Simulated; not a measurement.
# Lattice dynamics of CSeO (built on the sites of a database entry of CSO), part 2 of 3

Aim: the vibrations of CSeO (built on the sites of a database entry of CSO), their spectra, and whether the structure is stable.

DFT PBEsol, scalar-relativistic, plane waves, norm-conserving pseudopotentials.

So far. Step 4 (Relaxing to small forces for the phonons): The largest force component left is 0.76 meV/Å and the pressure is -0.009 GPa, within the tolerances set. The cell now holds 25.79 Å³/atom. The relaxed cell has a = 6.670, c = 6.025 Å (conventional setting).

The structure was built from a prototype and need not be the compound's stable phase.

## 5. Zone-centre response

The zone centre comes first: it holds the modes that light can see, as far as symmetry allows. The response to a homogeneous field gives the Born charges and the dielectric tensor, and its change with displacement the Raman tensors.

Input file input.yaml:

```yaml
crystal:
  lattice:
    - [3.3348914292, 1.9254004644, 2.0083679804]
    - [-3.3348914292, 1.9254004644, 2.0083679804]
    - [0.0, -3.8508009288, 2.0083679804]
  atoms:
    - { symbol: C, position: [0.8068918496, 0.8068918496, 0.8068918496] }
    - { symbol: Se, position: [0.5231643836, 0.5231643836, 0.5231643836] }
    - { symbol: O, position: [1.0001437669, 1.0001437669, 1.0001437669] }
kpoints:
  mp_grid: { grid: [6, 6, 6] }
hamiltonian:
  xc: pbesol
  pseudopotentials: { kind: nc }
scf:
  occupations: { method: fixed }
output:
  eigenvalues: true
phonons:
  method: dfpt
  dielectric: true
  rigid_motions: translations
  raman: true
```

Started as:

```bash
> dft run input.yaml --threads 4 --pin off --max-ram 7168MiB --backend cpu --events-out ev --progress --plain --runs-dir out
```

Numbers of over 12 decimals in the logs are rounded to 6 here.

Output:

```text
[...]
Crystal: 3 atoms, lattice volume = 77.374 Å³
Basis set: ecut = 1170.089609 eV, 6989 PW (Γ), exchange–correlation on 100×100×100 points (8 copies of the dense FFT grid, shifted against one another)
Bands: 17, of which v1, the nominal top of the filled ones, is band 13 counted from 1 (12 counted from 0)
Symmetry: 6 space group operations
k-points: 68 of 216 (irreducible under 2 space group operations, time reversal used)
[...]
SCF iter   1: F=—  HF=-3907.081903 eV  |F-HF|=—  |Δ(HF+E_count)|=         —  Δρ=6.20e-2  dr2=3.01e0  ethr=3.10e-3  ⟨swp⟩=5.0  Hψ=5787  notcnv=0  defer=136
[...]
SCF iter  10: F=-3906.103347 eV  HF=-3906.103347 eV  |F-HF|=1.50e-11  |Δ(HF+E_count)|=   1.08e-9  Δρ=4.87e-7  dr2=8.98e-11  ethr=1.00e-12  ⟨swp⟩=10.3  Hψ=9492  notcnv=0
SCF 1 converged in 10 iterations: F = -3906.103347 eV  dr2 = 8.98e-11
NSCF: frozen V_eff on 2 k-points
DFPT response loops at Γ: preconditioner auto → none (the input reference at scf.mixing.eps_inf says where Resta's filter doesn't serve); β = 0.50; Broyden in place of MSR1
── the response to a field inside a basis, on 8×8×8 k-points: an SCF that follows is theirs, and a resumed run solves both again ──
Bands: 14, of which v1, the nominal top of the filled ones, is band 13 counted from 1 (12 counted from 0)
k-points: 60 of 512 (time reversal used)
[...]
Eigensolver: Dense (60 Hₖ)
SCF iter   1: F=—  HF=-3906.098271 eV  |F-HF|=—  |Δ(HF+E_count)|=         —  Δρ=8.96e-5  dr2=5.24e-7  ethr=1.00e-1
[...]
SCF iter   6: F=-3906.098273 eV  HF=-3906.098273 eV  |F-HF|=3.64e-12  |Δ(HF+E_count)|=  1.15e-10  Δρ=1.30e-7  dr2=4.36e-12  ethr=1.90e-12
SCF 1 converged in 6 iterations: F = -3906.098273 eV  dr2 = 4.36e-12
[...]
SCF converged after 10 iterations
Free energy (F): -3906.103347 eV
[...]
Internal energy: -3906.103347 eV  (E = F + TS)
E sigma→0 (E₀):  -3906.103347 eV
Fermi energy:    0.294002 eV
[...]
--- Band table (eV; the first three rows and the last of 68) ---
  k-point 0: bands = [... 9 lower, -4.6034, -4.1062, 0.1804, 0.1804, 4.4033, 4.4033, 4.9481, 7.8066]
  k-point 1: bands = [... 9 lower, -4.6056, -4.2640, 0.0015, 0.2082, 4.4641, 4.5355, 5.4719, 7.8137]
  k-point 2: bands = [... 9 lower, -4.6100, -4.5440, -0.2955, 0.2650, 4.5903, 4.8813, 6.5423, 7.8659]
  k-point 67: bands = [... 9 lower, -4.8783, -4.8206, -0.5342, -0.5342, 5.2658, 5.2658, 6.6212, 8.9907]
--- Phonons (Γ-DFPT): 6 representative perturbations + reference, on 68 of 216 k-points (Σ response iterations 20) ---
  k mesh reduced under 2 symmetry operations, with k and −k counted as one. Each operation leaves every solved perturbation unchanged. A smaller set is not considered because the run solves the response to a homogeneous field
  ASR residual: 6.080e-4 → 0.000e0 eV/Å²; symmetrization residual: 6.004e-5 eV/Å²
  ASR residual per site (eV/Å²): 4.08e-4 6.08e-4 2.26e-4
  Γ frequencies (cm⁻¹): 0.00 0.00 0.00 61.59 61.59 449.39 449.39 656.70 1986.70
  ε∞ (high-frequency dielectric tensor):
        2.155057     0.000000     0.000000
        0.000000     2.155057     0.000000
        0.000000    -0.000000     3.291394
  ε⁰ (static dielectric tensor: ions relaxed, cell fixed):
        2.321652    -0.000000    -0.000000
       -0.000000     2.321652    -0.000000
       -0.000000    -0.000000     3.522973
  ε⁰ − ε∞ (ionic part):
        0.166595    -0.000000    -0.000000
       -0.000000     0.166595    -0.000000
       -0.000000    -0.000000     0.231578
  softest optical mode at Γ: 61.59 cm⁻¹; the repairs (sum rule, projections) moved no ω² at Γ by more than (4.63 cm⁻¹)²
  Born effective charges Z* (e; rows j = field, columns β = displacement):
    site 0:
         0.02007    0.00000    0.00000
         0.00000    0.02007   -0.00000
         0.00000    0.00000    3.39175
    site 1:
         0.11345    0.00000    0.00000
         0.00000    0.11345    0.00000
         0.00000   -0.00000   -0.67086
    site 2:
        -0.13352    0.00000    0.00000
         0.00000   -0.13352   -0.00000
         0.00000    0.00000   -2.72089
  Z* charge neutrality: 6.062e-5 e pre-enforcement
  k-mesh period / interband length: 26.1 Å / 1.29 Å = 20.26 at k = (0.0000, 0.0000, 0.0000), direct gap 4.223 eV — 14 or more, which is no proof of convergence
  Raman tensors (in the event stream and the table raman_tensors.tsv): an entry may err by 1.4e-2 Å², one of the second-order susceptibility by 2.6e-3 pm/V (basis, points and sum rule); their sum over the sites missed zero by 1.769e-4 Å² ahead of its enforcement
  optical modes at Γ without the LO–TO term, one row a degenerate level:
      ω (cm⁻¹)  modes    IR ((D/Å)²/amu)  static Raman (Å⁴/amu)  depolarisation
         61.59      2             0.0456                25.3238           0.750
        449.39      2             0.0149                24.9232           0.750
        656.70      1             0.0313               183.8781           0.070
       1986.70      1            32.8726               159.4507           0.748
  optical modes at Γ + LO–TO along q̂ = [1.0000, 0.0000, 0.0000]:
      ω (cm⁻¹)  modes    IR ((D/Å)²/amu)  static Raman (Å⁴/amu)  depolarisation
         61.59      1             0.0228                12.6619           0.750
         63.91      1             0.0228                13.0741           0.750
        449.39      1             0.0075                12.4616           0.750
        449.49      1             0.0075                12.3742           0.750
        656.70      1             0.0313               183.8781           0.070
       1986.70      1            32.8726               159.4507           0.748
  optical modes at Γ + LO–TO along q̂ = [0.0000, 1.0000, 0.0000]:
      ω (cm⁻¹)  modes    IR ((D/Å)²/amu)  static Raman (Å⁴/amu)  depolarisation
         61.59      1             0.0228                12.6619           0.750
         63.91      1             0.0228                13.0741           0.750
        449.39      1             0.0075                12.4616           0.750
        449.49      1             0.0075                12.3742           0.750
        656.70      1             0.0313               183.8781           0.070
       1986.70      1            32.8726               159.4507           0.748
  optical modes at Γ + LO–TO along q̂ = [0.0000, 0.0000, 1.0000]:
      ω (cm⁻¹)  modes    IR ((D/Å)²/amu)  static Raman (Å⁴/amu)  depolarisation
         61.59      2             0.0456                25.3238           0.750
        449.39      2             0.0149                24.9232           0.750
        656.89      1             0.0269               183.0283           0.071
       2054.83      1            32.8770               151.0683           0.736
```

Wall time 4.1 min (4 threads of Arm Neoverse V2, shared host); peak memory 1.9 GiB.

The column dr2 measures how far the density is from self-consistency, as an energy; F and HF (Harris–Foulkes) agree once it is small.

Numbers from this step:

```
sum-rule residual before enforcement                    : 6.08e-4 eV/Å²
miss of the charge sum rule                             : 6.06e-5 e
point group                                             : 3m
highest optical mode at the zone centre (no LO-TO term) : 1987 cm⁻¹
lowest optical zone-centre mode                         : 61.59 cm⁻¹
mean high-frequency dielectric constant                 : 2.534
largest Born charge (third of the trace)                : 1.144 e
mean static dielectric constant                         : 2.722
top of the zone-centre spectrum with the field          : 2055 cm⁻¹
```

Without the LO-TO term. Patterns of degenerate modes are one choice out of their space. Modes at Γ, with each element's share of the kinetic energy:

```csv
mode,frequency (cm⁻¹),symmetry,C %,Se %,O %
1,0.0,acoustic,11,74,15
2,0.0,acoustic,11,74,15
3,0.0,acoustic,11,74,15
4,61.6,E,10,24,66
5,61.6,E,10,24,66
6,449.4,E,78,2,19
7,449.4,E,78,2,19
8,656.7,A1,24,26,50
9,1986.7,A1,65,0,35
```

Displacements in mode 4 (61.6 cm⁻¹), the largest set to 1:
```
C1   0.00  0.46  0.00
Se2  0.00 -0.27  0.00
O3   0.00  1.00  0.00
```

Displacements in mode 9 (1986.7 cm⁻¹), the largest set to 1:
```
C1   0.00  0.00  1.00
Se2  0.00  0.00 -0.02
O3   0.00  0.00 -0.64
```

Optical modes at the zone centre, without and with the macroscopic field of the longitudinal modes; each column is sorted by frequency, so a row need not hold one and the same mode. Modes with and without the field, by row:

```csv
rank among optical modes,no field (cm⁻¹),"q along (1, 0, 0) (cm⁻¹)","q along (0, 0, 1) (cm⁻¹)"
1,61.6,61.6,61.6
2,61.6,63.9,61.6
3,449.4,449.4,449.4
4,449.4,449.5,449.4
5,656.7,656.7,656.9
6,1987,1987,2055
```

Born charge (rows field, columns displacement) (e), principal values of the symmetric part by kind of site:

```csv
atom,atoms with these values,low,middle,high,mean
C1,1,0.02,0.02,3.39,1.14
Se2,1,-0.67,0.11,0.11,-0.15
O3,1,-2.72,-0.13,-0.13,-1.00
```

In full for O3:

```
-0.13  0.00  0.00
 0.00 -0.13  0.00
 0.00  0.00 -2.72
```

High-frequency dielectric tensor:

```
2.16 0.00 0.00
0.00 2.16 0.00
0.00 0.00 3.29
```

Static dielectric tensor (ions relaxed, fixed cell):

```
2.32 0.00 0.00
0.00 2.32 0.00
0.00 0.00 3.52
```

Transverse modes. Infrared lines, with heights relative to the strongest:

```csv
position (cm⁻¹),label,relative intensity
62,E,0.1
449,E,0.0
657,A1,0.1
1987,A1,100
```

Activity x (w_L - w)^4 (n + 1)/w, 532 nm, 300 K; modes without the macroscopic field alone. Raman lines, with heights relative to the strongest:

```csv
position (cm⁻¹),label,relative intensity
62,E,100
449,E,3.6
657,A1,16
1987,A1,3.2
```

Static second-order susceptibility (pm/V), twice the coefficient d of second-harmonic generation. Second order susceptibility, by row:

```csv
field along,xx,yy,zz,yz,xz,xy
x,0,0,0,0,2.95,-1.86
y,-1.86,1.86,0,2.95,0,0
z,2.95,2.95,1.56,0,0,0
```

Before it was imposed, the acoustic sum rule was missed by 6.1e-4 eV/Å² and the charge sum rule by 6.1e-5 e. Small misses are needed for a sound result but don't prove that mesh and cutoff are converged. The lowest optical mode is real, 61.6 cm⁻¹.

(Continued in part 3 of 3.)

[Logs are printed without paths, hosts, clocks, repeated set-up lines and the standing remarks that a program may print on its own settings, such as how far it seeks lower states.]

[Hosts, paths, dates, database ids (printed as entryN), source tags and the programs' standing remarks are cut or masked in the printed files.]
